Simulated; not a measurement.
**SrCa in the L11 ordering: electron–phonon coupling and resistivity**

Question: is the lattice of SrCa in the L11 ordering stable, and if so, what are its coupling constant and resistivity?

Method: DFT PBEsol, scalar-relativistic, plane waves, PAW.

The structure was built from a prototype and need not be the compound's stable phase.

### Step 1. Starting point

Symmetry: R-3m, No. 166, trigonal system. The conventional cell has a = 4.130 Å, b = 4.130 Å, c = 20.233 Å, α = 90.00°, β = 90.00°, γ = 120.00°. Nearest to Ca lie 6 Sr at 4.13 Å and 6 Ca at 4.13 Å. Nearest to Sr lie 6 Sr at 4.13 Å and 6 Ca at 4.13 Å. Farther neighbours are not listed.

As a file:

```cif
data_structure
_symmetry_space_group_name_H-M 'P 1'
_symmetry_Int_Tables_number 1
_cell_length_a 7.1534
_cell_length_b 7.1534
_cell_length_c 7.1534
_cell_angle_alpha 33.557
_cell_angle_beta 33.557
_cell_angle_gamma 33.557
_cell_volume 99.62
loop_
_atom_site_label
_atom_site_type_symbol
_atom_site_fract_x
_atom_site_fract_y
_atom_site_fract_z
_atom_site_occupancy
Ca1 Ca 0.00000 0.00000 0.00000 1
Sr2 Sr 0.50000 0.50000 0.50000 1
```

### Step 2. Relaxation

Lattice constant and positions set the bands and the force constants, so the cell is relaxed first.

input.yaml

```yaml
crystal:
  lattice:
    - [5.8407, 2.92035, 2.92035]
    - [2.92035, 5.8407, 2.92035]
    - [2.92035, 2.92035, 5.8407]
  atoms:
    - { symbol: Ca, position: [0.0, 0.0, 0.0] }
    - { symbol: Sr, position: [0.5, 0.5, 0.5] }
kpoints:
  mp_grid: { grid: [9, 9, 9] }
hamiltonian:
  xc: pbesol
scf:
  occupations: { method: gaussian, width: 0.1 }
output:
  forces: true
  stress: true
  eigenvalues: true
  write_density: true
  write_potential: true
  elf: true
  volumetric_format: npy
relax:
  adjacent_minimum: "off"
  f_tol: 0.005
  max_steps: 80
  cell: { stress_tol: 0.05 }
```

The run is started by

```
$ dft run input.yaml --threads 4 --pin off --max-ram 8192MiB --backend cpu --events-out ev --progress --plain --runs-dir out
```

Numbers of over 12 decimals in the logs are rounded to 6 here.

Log:

```text
basis.fft_grid_basis auto: the FFT boxes are laid along the combinations [[1, -1, 0], [0, 1, 0], [0, -1, 1]] of the cell's own vectors, 4.130, 7.153 and 4.130 Å long. The dense box has 30×48×30 points. Along the cell's own vectors, as sized, it would have 48×48×48, 2.56 times as many. Of the 12 symmetry operations that the crystal satisfies within crystal.symmetry.tolerance (time reversal apart; of a slab, those that [...]
Engine: dft, aarch64-unknown-linux-gnu
Pseudopotentials: kind: paw
Pseudopotential: Ca, paw, valence charge 10, recommended cutoff 420 eV (normal), Ca.paw
Pseudopotential: Sr, paw, valence charge 10, recommended cutoff 420 eV (normal), Sr.paw
Functional definition: PBEsol
  exchange = pbesol_x
  correlation = pbesol_c
Crystal: 2 atoms, lattice volume = 99.624 Å³
Basis set: ecut = 420 eV, 1919 PW (Γ), FFT grids on a1−a2, a2, −a2+a3, exchange–correlation on 60×96×60 points (8 copies of the dense FFT grid, shifted against one another)
Bands: 14, of which v1, the nominal top of the filled ones, is band 10 counted from 1 (9 counted from 0)
Symmetry: 12 space group operations
Space group: R-3m (ITA 166), of the structure as read, at distance tolerance 4.6e-5 Å
k-points: 85 of 729
Non-local potential: Ca, projectors of the file, l = 0: 3, l = 1: 2, l = 2: 2
Non-local potential: Sr, projectors of the file, l = 0: 3, l = 1: 2, l = 2: 2
PAW form: soft (Blöchl's): semilocal exchange-correlation on the pseudo side does not see the compensation charge
PAW frozen core: Ca, regenerated for the run's functional, and the local potential with it (the file was generated under x = pbe(κ = 0.804, μ = 0.219515), c = pbe(β = 0.066725))
PAW frozen core: Sr, regenerated for the run's functional, and the local potential with it (the file was generated under x = pbe(κ = 0.804, μ = 0.219515), c = pbe(β = 0.066725))
PAW one-centre angular grid: Ca, 110 points (default); XC on 64 Gauss nodes
PAW one-centre angular grid: Sr, 110 points (default); XC on 64 Gauss nodes
Initial density: superposition of atomic densities (neutral atoms: chi_scale 0, normalization atom), corrected by the library's trained network
Initial wavefunctions: pseudopotential atomic-orbital guess
Functional: x = pbesol(κ = 0.804, μ = 0.123457), c = pbesol(β = 0.046)
SCF iter   1: F=—  HF=-5285.874814 eV  |F-HF|=—  |Δ(HF+E_count)|=         —  Δρ=1.63e-3  dr2=2.42e-3  ethr=1.77e-3  ⟨swp⟩=8.2  Hψ=8978  notcnv=0
preconditioner: auto → Kerker (q_TF=auto, 2.088 Å⁻¹)  [metal: Δε(μ)=0.003 eV  Ē_g=2.354 eV  σ=0.100 eV  W_gap=0.02  n_scr=16 (ndim 8)  ℏωp=7.4 eV  f_vac=0.000  D(μ)=3.61/eV (n_scr^D=28)]
SCF iter   2: F=—  HF=-5285.875591 eV  |F-HF|=—  |Δ(HF+E_count)|=   7.77e-4  Δρ=8.22e-4  dr2=7.40e-4  ethr=1.21e-5  ⟨swp⟩=2.7  Hψ=2795  notcnv=0
SCF iter   3: F=—  HF=-5285.875455 eV  |F-HF|=—  |Δ(HF+E_count)|=   1.36e-4  Δρ=2.02e-4  dr2=8.09e-5  ethr=3.70e-6  ⟨swp⟩=2.0  Hψ=1886  notcnv=0
SCF iter   4: F=—  HF=-5285.875446 eV  |F-HF|=—  |Δ(HF+E_count)|=   9.49e-6  Δρ=7.67e-5  dr2=1.30e-5  ethr=4.05e-7  ⟨swp⟩=1.4  Hψ=1230  notcnv=0
SCF iter   5: F=—  HF=-5285.875444 eV  |F-HF|=—  |Δ(HF+E_count)|=   2.37e-6  Δρ=1.98e-5  dr2=7.34e-7  ethr=6.51e-8  ⟨swp⟩=1.7  Hψ=1308  notcnv=0
SCF iter   6: F=-5285.875444 eV  HF=-5285.875444 eV  |F-HF|=5.56e-9  |Δ(HF+E_count)|=   4.89e-8  Δρ=3.69e-6  dr2=1.20e-8  ethr=5.00e-10  ⟨swp⟩=12.3  Hψ=9899  notcnv=0
SCF 1 converged in 6 iterations: F = -5285.875444 eV  dr2 = 1.20e-8
  greatest PAW one-centre occupation: 0.996 electrons in one spin orbital (limit 2), on the Ca atom at site 0 (counted from 0), in its partial waves of l = 0
relax step   1: F+E_penalty+E_count = -5285.87544352 eV  Δ(F+E_penalty+E_count) = +0.000e0 eV  max|allowed force component| = 1.473e-29 eV/Å  Δτ_max = 0.0000 Å  P = -0.999 GPa  Ω = 99.624 Å³  (6 SCF iters, dr2 threshold 1.00e-7 eV, accepted)
Crystal: 2 atoms, lattice volume = 96.743 Å³
Basis set: ecut = 420 eV, 1901 PW (Γ), FFT grids on a1−a2, a2, −a2+a3, exchange–correlation on 60×96×60 points (8 copies of the dense FFT grid, shifted against one another)
Initial density: handed on by an earlier stage of this run
Initial wavefunctions: those handed on with the density
iter 1 solved again at ethr=7.92e-7 eV; its pass at ethr=3.10e-3 eV (dr2=1.58e-4 eV) is discarded
SCF iter   1: F=—  HF=-5285.890570 eV  |F-HF|=—  |Δ(HF+E_count)|=         —  Δρ=3.71e-4  dr2=1.64e-4  ethr=7.92e-7  ⟨swp⟩=3.0  Hψ=10787  notcnv=0
preconditioner: auto → Kerker (q_TF=auto, 2.098 Å⁻¹)  [metal: Δε(μ)=0.017 eV  Ē_g=2.363 eV  σ=0.100 eV  W_gap=0.10  n_scr=16 (ndim 8)  ℏωp=7.6 eV  f_vac=0.000  D(μ)=3.49/eV (n_scr^D=28)]
SCF iter   2: F=—  HF=-5285.890574 eV  |F-HF|=—  |Δ(HF+E_count)|=   4.26e-6  Δρ=2.46e-4  dr2=8.01e-5  ethr=7.92e-7  ⟨swp⟩=1.0  Hψ=1190  notcnv=0
SCF iter   3: F=—  HF=-5285.890577 eV  |F-HF|=—  |Δ(HF+E_count)|=   2.58e-6  Δρ=3.76e-5  dr2=2.41e-6  ethr=4.01e-7  ⟨swp⟩=1.0  Hψ=1197  notcnv=0
SCF iter   4: F=-5285.890577 eV  HF=-5285.890577 eV  |F-HF|=9.89e-9  |Δ(HF+E_count)|=   2.53e-7  Δρ=1.03e-5  dr2=1.23e-7  ethr=1.00e-9  ⟨swp⟩=8.9  Hψ=9082  notcnv=0
SCF 2 converged in 4 iterations: F = -5285.890577 eV  dr2 = 1.23e-7
relax step   2: F+E_penalty+E_count = -5285.89057680 eV  Δ(F+E_penalty+E_count) = -1.513e-2 eV  max|allowed force component| = 8.940e-29 eV/Å  Δτ_max = 0.0000 Å  P = -0.663 GPa  Ω = 96.743 Å³  energy of the carried Pulay correction = +2.948e-5 eV  (4 SCF iters, dr2 threshold 2.00e-7 eV, accepted)
Crystal: 2 atoms, lattice volume = 91.506 Å³
Basis set: ecut = 420 eV, 1779 PW (Γ), FFT grids on a1−a2, a2, −a2+a3, exchange–correlation on 60×96×60 points (8 copies of the dense FFT grid, shifted against one another)
iter 1 solved again at ethr=2.72e-6 eV; its pass at ethr=3.10e-3 eV (dr2=5.45e-4 eV) is discarded
SCF iter   1: F=—  HF=-5285.900850 eV  |F-HF|=—  |Δ(HF+E_count)|=         —  Δρ=7.36e-4  dr2=5.76e-4  ethr=2.72e-6  ⟨swp⟩=2.8  Hψ=10961  notcnv=0
preconditioner: auto → Kerker (q_TF=auto, 2.117 Å⁻¹)  [metal: Δε(μ)=0.001 eV  Ē_g=2.412 eV  σ=0.100 eV  W_gap=0.01  n_scr=16 (ndim 8)  ℏωp=7.8 eV  f_vac=0.000  D(μ)=3.11/eV (n_scr^D=28)]
SCF iter   2: F=—  HF=-5285.900852 eV  |F-HF|=—  |Δ(HF+E_count)|=   2.63e-6  Δρ=4.83e-4  dr2=2.78e-4  ethr=2.72e-6  ⟨swp⟩=1.0  Hψ=1190  notcnv=0
SCF iter   3: F=—  HF=-5285.900863 eV  |F-HF|=—  |Δ(HF+E_count)|=   1.11e-5  Δρ=7.73e-5  dr2=9.39e-6  ethr=1.39e-6  ⟨swp⟩=1.0  Hψ=1190  notcnv=0
SCF iter   4: F=—  HF=-5285.900865 eV  |F-HF|=—  |Δ(HF+E_count)|=   1.67e-6  Δρ=1.91e-5  dr2=4.23e-7  ethr=4.70e-8  ⟨swp⟩=2.0  Hψ=1998  notcnv=0
SCF iter   5: F=-5285.900865 eV  HF=-5285.900865 eV  |F-HF|=1.06e-8  |Δ(HF+E_count)|=   4.36e-8  Δρ=4.85e-6  dr2=4.10e-8  ethr=1.00e-9  ⟨swp⟩=10.7  Hψ=8819  notcnv=0
SCF 3 converged in 5 iterations: F = -5285.900865 eV  dr2 = 4.10e-8
relax step   3: F+E_penalty+E_count = -5285.90086501 eV  Δ(F+E_penalty+E_count) = -1.029e-2 eV  max|allowed force component| = 3.576e-29 eV/Å  Δτ_max = 0.0000 Å  P = +0.071 GPa  Ω = 91.506 Å³  energy of the carried Pulay correction = +8.531e-5 eV  (5 SCF iters, dr2 threshold 2.00e-7 eV, accepted)
[...]
relax step   4: F+E_penalty+E_count = -5285.90096253 eV  Δ(F+E_penalty+E_count) = -9.752e-5 eV  max|allowed force component| = 7.678e-29 eV/Å  Δτ_max = 0.0000 Å  P = -0.005 GPa  Ω = 91.988 Å³  energy of the carried Pulay correction = +8.005e-5 eV  (4 SCF iters, dr2 threshold 1.95e-8 eV, accepted)
Basis set: ecut = 420 eV, 1779 PW (Γ), FFT grids on a1−a2, a2, −a2+a3, exchange–correlation on 54×96×54 points (8 copies of the dense FFT grid, shifted against one another)
Initial wavefunctions: pseudopotential atomic-orbital guess (no wavefunctions were taken with the density)
iter 1 solved again at ethr=8.51e-7 eV; its pass at ethr=3.10e-3 eV (dr2=1.70e-4 eV) is discarded
SCF iter   1: F=—  HF=-5285.900892 eV  |F-HF|=—  |Δ(HF+E_count)|=         —  Δρ=2.78e-5  dr2=1.02e-7  ethr=8.51e-7  ⟨swp⟩=3.3  Hψ=12336  notcnv=0
eigensolver tolerance schedule: the retry pair's looser diagonalisation over-reported the residual by 1661.18 of it (diagonalisation noise at 0.84 of the residual, at the tolerance the schedule requests for it); recorded, not acted on — ethr = c·dr2/N_el stays at c = 1.0e-1
SCF iter   2: F=—  HF=-5285.900893 eV  |F-HF|=—  |Δ(HF+E_count)|=   1.61e-6  Δρ=1.58e-5  dr2=2.84e-8  ethr=5.12e-10  ⟨swp⟩=3.3  Hψ=2558  notcnv=0
SCF iter   3: F=—  HF=-5285.900893 eV  |F-HF|=—  |Δ(HF+E_count)|=   2.68e-8  Δρ=1.04e-6  dr2=6.58e-10  ethr=1.42e-10  ⟨swp⟩=3.0  Hψ=2131  notcnv=0
SCF iter   4: F=—  HF=-5285.900893 eV  |F-HF|=—  |Δ(HF+E_count)|=  3.08e-10  Δρ=4.13e-7  dr2=1.59e-10  ethr=3.29e-12  ⟨swp⟩=2.4  Hψ=1920  notcnv=0
SCF iter   5: F=-5285.900893 eV  HF=-5285.900893 eV  |F-HF|=3.64e-12  |Δ(HF+E_count)|=  1.46e-11  Δρ=9.03e-8  dr2=1.46e-11  ethr=1.00e-12  ⟨swp⟩=6.6  Hψ=6500  notcnv=0
SCF 5 converged in 5 iterations: F = -5285.900893 eV  dr2 = 1.46e-11
relax step   5: F+E_penalty+E_count = -5285.90089340 eV  Δ(F+E_penalty+E_count) = +6.912e-5 eV  max|allowed force component| = 1.783e-28 eV/Å  Δτ_max = 0.0000 Å  P = -0.005 GPa  Ω = 91.988 Å³  stress off target by 6.73e-3 GPa  SCF on the basis re-selected at this cell (its energy is not comparable with the rows above)  (5 SCF iters)
basis re-selected at this cell: Δ(F+E_penalty+E_count) = +6.912e-5 eV, ΔP = -0.000 GPa vs the last step (what re-selecting the basis moved, of the pressure what is left beyond the Pulay correction that the steps carried, after the strain that the cell walked since its last selection, with what the two solves' SCF thresholds leave and, on support functions, any second-order correction that the steps lacked; it is no measure of the basis error at this ecutwfc). The dense FFT grid was sized anew with the basis: this SCF ran on 27×48×27 points, the steps before it on 30×48×30, so part of this shift can come from that change (see relax.cell in the input reference). [rest of the remark cut]
SCF converged after 5 iterations
Free energy (F): -5285.900893 eV
Harris-Foulkes:  -5285.900893 eV  (|F-HF|=3.64e-12)
Internal energy: -5285.885123 eV  (E = F + TS)
E sigma→0 (E₀):  -5285.893008 eV
Entropy (-TS):   -0.015771 eV (-7.885 meV/atom)
Fermi energy:    5.315307 eV
--- Per-component energies (eV) ---
  E_band       = -302.759127
  E_kinetic    = 517.443029
  E_local      = -1597.480720  (includes V_loc(G=0)·N_el)
  E_nonlocal   = 268.980789
  E_hartree    = 470.964029
  E_xc         = -303.977021
  E_vxc        = -327.146325  (∫ρ·V_xc dr)
  E_paw        = -3481.270703  (= ΣΔE_a)
  E_vpaw       = -106.483881  (= ΣTr[D̂ρ^β])
  E_aug_tail   = -0.000007  (compensation charges beyond the density's cutoff)
  E_ewald      = -1160.797659
  E_core_change = 0.253142  (= ΣΔE_core)
  E_smearing   = -0.015771  (= −TS)
  E_closure    = 0.000000  (closes the sum)
  Σ components = -5285.900893   (vs F -5285.900893, Δ=0.00e0)
--- Forces (eV/Å), atoms counted from 1 ---
  atom   1  Ca    -0.00000000    -0.00000000     0.00000000
  atom   2  Sr    -0.00000000    -0.00000000     0.00000000
  max |Σ_I F_I| component: 3.84e-28 eV/Å
--- Stress (GPa, compression-positive) ---
       -0.005236       0.001498       0.001498
        0.001498      -0.005236       0.001498
        0.001498       0.001498      -0.005236
  P = ⅓ Tr σ = -0.0052 GPa (-0.052 kbar)
--- Band table (eV; the first three rows and the last of 85) ---
  k-point 0: bands = [... 6 lower, -12.7667, -12.7667, 1.4040, 4.2257, 5.3749, 7.4751, 7.4751, 7.6656]
  k-point 1: bands = [... 6 lower, -12.8000, -12.7744, 1.6008, 4.3962, 5.3824, 7.2415, 7.4189, 7.5944]
  k-point 2: bands = [... 6 lower, -12.8807, -12.7936, 2.1625, 4.7961, 5.5049, 6.6493, 6.9040, 7.8146]
  k-point 84: bands = [... 6 lower, -12.7999, -12.7745, 2.5410, 2.6834, 6.5750, 6.6444, 7.4843, 7.7574]
--- Relaxed structure (4 steps of the walk, 4 accepted, 1 SCFs on fresh bases) ---
  F+E_penalty+E_count = -5285.90089340 eV   max|allowed force component| = 1.783e-28 eV/Å   (the final SCF, on the basis selected at the relaxed cell)
  cell:  # Å, volume = 91.9877 Å³
    - [5.677732, 2.829101, 2.829101]
    - [2.829101, 5.677732, 2.829101]
    - [2.829101, 2.829101, 5.677732]
  atoms:
    - { symbol: Ca, position: [0, 0, 0] }
    - { symbol: Sr, position: [0.500000, 0.500000, 0.5] }
```

The job ended after 9.3 s (4 threads of Arm Neoverse V1, shared host; peak memory 0.46 GiB; 35 s of CPU time).

Relaxation path:

```tsv
step	energy less that of the first step (eV)	largest force component (eV/Å)	pressure (GPa)	volume (Å³)
1	0.0000	0.0000	-1.00	99.62
2	-0.0151	0.0000	-0.66	96.74
3	-0.0254	0.0000	0.07	91.51
4	-0.0255	0.0000	0.00	91.99
5*	-0.0254	0.0000	-0.01	91.99
```

Relaxation steps marked * repeat the geometry before them on a plane-wave basis chosen anew for their cell, so energy and pressure can jump there.

Forces are held to the 12 operations that the run works with; a distortion that breaks them can't arise in this run.

```tsv
conventional cell, symmetrised	before	after	change
a (Å)	4.130	4.029	-2.5 %
b (Å)	4.130	4.029	-2.5 %
c (Å)	20.233	19.634	-3.0 %
volume (Å³/atom)	49.81	45.99	-7.7 %
```

The relaxed structure:

```xyz
2
Lattice="5.6777 2.8291 2.8291 2.8291 5.6777 2.8291 2.8291 2.8291 5.6777" Properties=species:S:1:pos:R:3 pbc="T T T"
Ca    0.0000    0.0000    0.0000
Sr    5.6680    5.6680    5.6680
```

This step gave:

```yaml
pressure: -0.005236 GPa
volume_per_atom: 45.99 Å³
metallic_on_mesh: yes
gap_on_the_k_mesh: 0 eV
```

Electrostatic potential energy in the ac plane of the conventional cell at fractional y = 0.000, with atoms of Ca and Sr within 0.2 Å of it. With pseudopotentials it is smooth inside the atoms' cores, unlike the true potential.

Ten even steps from '_' (-47 eV) to '@' (9 eV), each cell a mean:
```
..::++##%%@@@@@@@@@@%%**--::
%%%%@@@@@@@@@@@@@@@@@@@@%%%%
@@@@@@@@@@@@@@@@@@@@@@@@@@@@
@@@@@@@@%%%%%%%%%%%%@@@@@@@@
@@@@@@@@@@%%%%%%%%%%@@@@@@@@
@@@@@@@@@@@@@@@@@@@@@@@@@@@@
@@@@@@@@@@@@@@@@@@@@@@@@@@@@
@@@@@@@@@@%%%%%%%%@@@@@@@@@@
@@@@@@@@@@@@%%%%%%@@@@@@@@@@
@@@@@@@@@@@@@@@@@@@@@@@@@@@@
####%%%%@@@@@@@@@@@@@@%%%%##
____::**%%@@@@@@@@%%##==..__
__..--##%%@@@@@@@@@@%%++::..
%%%%%%@@@@@@@@@@@@@@@@@@%%%%
@@@@@@@@@@@@@@@@@@@@@@@@@@@@
@@@@@@@@@@%%%%%%%%@@@@@@@@@@
@@@@@@@@@@@@%%%%%%@@@@@@@@@@
@@@@@@@@@@@@@@@@@@@@@@@@@@@@
@@@@@@@@@@@@@@@@@@@@@@@@@@@@
@@@@@@@@%%%%%%%%%%%%@@@@@@@@
@@@@@@@@@@%%%%%%%%%%@@@@@@@@
@@@@@@@@@@@@@@@@@@@@@@@@@@@@
##%%%%@@@@@@@@@@@@@@@@%%%%##
__..--##%%@@@@@@@@@@%%++::__
```
Columns run along a (4.0 Å; values clipped at the 3rd and 97th percentile), rows up along c (19.6 Å), edges of the conventional cell, whose origin can differ from the input's. Atoms in or near the plane, at fractional coordinates: Ca at (0.00, 0.00), Sr at (0.00, 0.50).

Valence density in the ac plane of the conventional cell at fractional y = 0.000, with atoms of Ca and Sr within 0.2 Å of it. It is the smooth field of the valence electrons, not physical close to the nuclei.

Ten steps, logarithmic in the rise over the least value, from '_' (0.0 e/Å³) to '@' (4.9 e/Å³), each cell a mean:
```
@@%%**==..__________::++##@@
::::..__________________..::
____________________________
________..::::--::..________
________....::::::..________
____________________________
____________________________
__________........__________
____________......__________
____________________________
====--..____________..::--==
%%%%##++::________..--**%%%%
%%%%##==::________..--**##%%
--::..________________..::--
____________________________
__________........__________
____________......__________
____________________________
____________________________
________..::::::::..________
________....::::::..________
____________________________
==--::________________..::--
@@@@##==..__________::**%%@@
```
Columns run along a (4.0 Å), rows up along c (19.6 Å), edges of the conventional cell, whose origin can differ from the input's. Atoms in or near the plane, at fractional coordinates: Ca at (0.00, 0.00), Sr at (0.00, 0.50).

ELF in the ac plane of the conventional cell at fractional y = 0.000, with atoms of Ca and Sr within 0.2 Å of it. It is the smooth field of the valence electrons, not physical close to the nuclei.

Values, 24 rows by 14 columns, each cell a mean:
```
0.79 0.76 0.63 0.32 0.10 0.17 0.36 0.44 0.28 0.12 0.15 0.46 0.70 0.78
0.22 0.19 0.18 0.21 0.30 0.40 0.47 0.49 0.45 0.37 0.25 0.18 0.18 0.20
0.47 0.44 0.40 0.31 0.23 0.19 0.17 0.16 0.17 0.20 0.27 0.35 0.42 0.46
0.44 0.35 0.21 0.11 0.09 0.15 0.24 0.27 0.21 0.13 0.09 0.15 0.27 0.40
0.49 0.42 0.27 0.14 0.10 0.13 0.19 0.21 0.17 0.12 0.11 0.19 0.33 0.46
0.63 0.61 0.55 0.44 0.32 0.23 0.18 0.17 0.20 0.26 0.37 0.49 0.57 0.62
0.66 0.65 0.60 0.49 0.35 0.24 0.18 0.16 0.20 0.28 0.42 0.55 0.63 0.66
0.59 0.53 0.40 0.21 0.10 0.07 0.09 0.09 0.07 0.07 0.13 0.29 0.47 0.57
0.49 0.45 0.35 0.21 0.12 0.09 0.09 0.09 0.08 0.09 0.14 0.27 0.41 0.48
0.25 0.27 0.30 0.33 0.34 0.35 0.34 0.34 0.34 0.35 0.34 0.31 0.28 0.26
0.43 0.38 0.28 0.17 0.17 0.29 0.44 0.48 0.38 0.24 0.16 0.22 0.33 0.41
0.47 0.68 0.81 0.64 0.24 0.11 0.18 0.23 0.14 0.12 0.40 0.75 0.79 0.57
0.61 0.72 0.76 0.54 0.20 0.12 0.21 0.27 0.16 0.12 0.33 0.67 0.77 0.68
0.29 0.25 0.20 0.16 0.22 0.35 0.48 0.51 0.43 0.30 0.18 0.16 0.22 0.27
0.33 0.34 0.35 0.34 0.31 0.28 0.26 0.25 0.26 0.29 0.32 0.35 0.34 0.33
0.51 0.46 0.34 0.18 0.09 0.07 0.09 0.10 0.08 0.08 0.12 0.25 0.40 0.49
0.61 0.57 0.45 0.25 0.12 0.08 0.08 0.08 0.08 0.09 0.17 0.34 0.50 0.59
0.66 0.65 0.62 0.54 0.41 0.29 0.22 0.20 0.24 0.33 0.46 0.58 0.64 0.66
0.61 0.58 0.49 0.37 0.25 0.18 0.14 0.14 0.15 0.20 0.29 0.43 0.54 0.60
0.46 0.38 0.23 0.12 0.10 0.16 0.24 0.27 0.20 0.12 0.09 0.15 0.29 0.43
0.45 0.38 0.24 0.13 0.10 0.14 0.20 0.22 0.17 0.11 0.10 0.17 0.30 0.42
0.41 0.40 0.39 0.35 0.29 0.25 0.22 0.22 0.23 0.26 0.31 0.36 0.40 0.40
0.31 0.26 0.18 0.15 0.24 0.38 0.49 0.51 0.45 0.32 0.19 0.16 0.22 0.29
0.81 0.82 0.74 0.39 0.10 0.14 0.33 0.40 0.24 0.10 0.19 0.57 0.78 0.82
```
Columns run along a (4.0 Å), rows up along c (19.6 Å), edges of the conventional cell, whose origin can differ from the input's. Atoms in or near the plane, at fractional coordinates: Ca at (0.00, 0.00), Sr at (0.00, 0.50).

The largest force is now zero by symmetry and the largest stress component 0.0052 GPa.

(Continued in part 2 of 3.)

[Logs are printed without paths, hosts, clocks, repeated set-up lines and the standing remarks that a program may print on its own settings, such as how far it seeks lower states.]

[Hosts, paths, dates, database ids (printed as entryN), source tags and the programs' standing remarks are cut or masked in the printed files.]
